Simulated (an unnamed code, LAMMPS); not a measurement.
# What went wrong? Li+ BF4- in ethylene carbonate and dimethyl sulfoxide and propylene carbonate at 440 K (188 atoms)

Program: the unnamed code. The cell: 44 C, 34 O, 76 H, 4 S, 5 B, 20 F and 5 Li.

Contents of input.yaml:

```yaml
crystal:
  lattice:
    - [13.52072, 0.0, 0.0]
    - [0.0, 13.52072, 0.0]
    - [0.0, 0.0, 13.52072]
  atoms:
    - { symbol: C, position: [0.63375, 0.85386, 0.3589] }
    - { symbol: C, position: [0.60481, 0.77275, 0.27982] }
    - { symbol: C, position: [0.4962, 0.74866, 0.28064] }
    - { symbol: O, position: [0.45045, 0.82332, 0.2241] }
    - { symbol: C, position: [0.5228, 0.84066, 0.1528] }
    - { symbol: O, position: [0.51265, 0.88887, 0.07922] }
    - { symbol: O, position: [0.61627, 0.80489, 0.18512] }
    - { symbol: H, position: [0.60749, 0.83624, 0.43005] }
    - { symbol: H, position: [0.60439, 0.92508, 0.34016] }
    - { symbol: H, position: [0.714, 0.86254, 0.35861] }
    - { symbol: H, position: [0.65159, 0.70848, 0.29494] }
    - { symbol: H, position: [0.47324, 0.67812, 0.2389] }
    - { symbol: H, position: [0.4707, 0.73922, 0.36] }
    - { symbol: C, position: [0.85925, 0.17641, 0.49157] }
    - { symbol: C, position: [0.89672, 0.12025, 0.58076] }
    - { symbol: C, position: [0.81858, 0.12117, 0.66708] }
    - { symbol: O, position: [0.75596, 0.04329, 0.63332] }
    - { symbol: C, position: [0.82057, 0.98131, 0.59542] }
    [... 164 atom lines left out ...]
    - { symbol: F, position: [0.00768, 0.19644, 0.87395] }
    - { symbol: Li, position: [0.30237, 0.83099, 0.23127] }
    - { symbol: Li, position: [0.87926, 0.17297, 0.96501] }
    - { symbol: Li, position: [0.74308, 0.76583, 0.62207] }
    - { symbol: Li, position: [0.3842, 0.42348, 0.36465] }
    - { symbol: Li, position: [0.13834, 0.48379, 0.08496] }
kpoints:
  mp_grid: { grid: [1, 1, 1] }
hamiltonian:
  xc: pbe
  dispersion: d3bj
scf:
  occupations: { method: fixed }
  eigensolver: { kind: { support_functions: { accuracy: low, radius: "4 eV" } } }
  max_iter: 60
output:
  forces: true
```

Command:

```console
dft run input.yaml --threads 4 --pin off --max-ram 8192MiB --backend cpu --events-out ev --progress --plain --runs-dir out
```

What it wrote:

```text
Error: YAML parse error: error: line 202 column 70: expected [length], got [energy] (`eV`)
   --> <input>:202:66
    |
200 | …
201 | …upations: { method: fixed }
202 | …ensolver: { kind: { support_functions: { accuracy: low, radius: "4 eV" } } }
    |                                                                  ^ expected [length], got [energy] (`eV`)
203 | …_iter: 60
204 | …t:
    |
```

The job ended after 0.02 s (4 threads of Arm Neoverse V2, shared host; peak memory 0.022 GiB).

Q: Name the fault and the fix.

A radius in the wrong unit: support_functions.accuracy = "low" and support_functions.radius = "4 eV".

The fix is to give the radius as a length.

The program refused it before any cycle.

[Logs are printed without paths, hosts, clocks, repeated set-up lines and the standing remarks that a program may print on its own settings, such as how far it seeks lower states.]

[Hosts, paths, dates, database ids (printed as entryN), source tags and the programs' standing remarks are cut or masked in the printed files.]
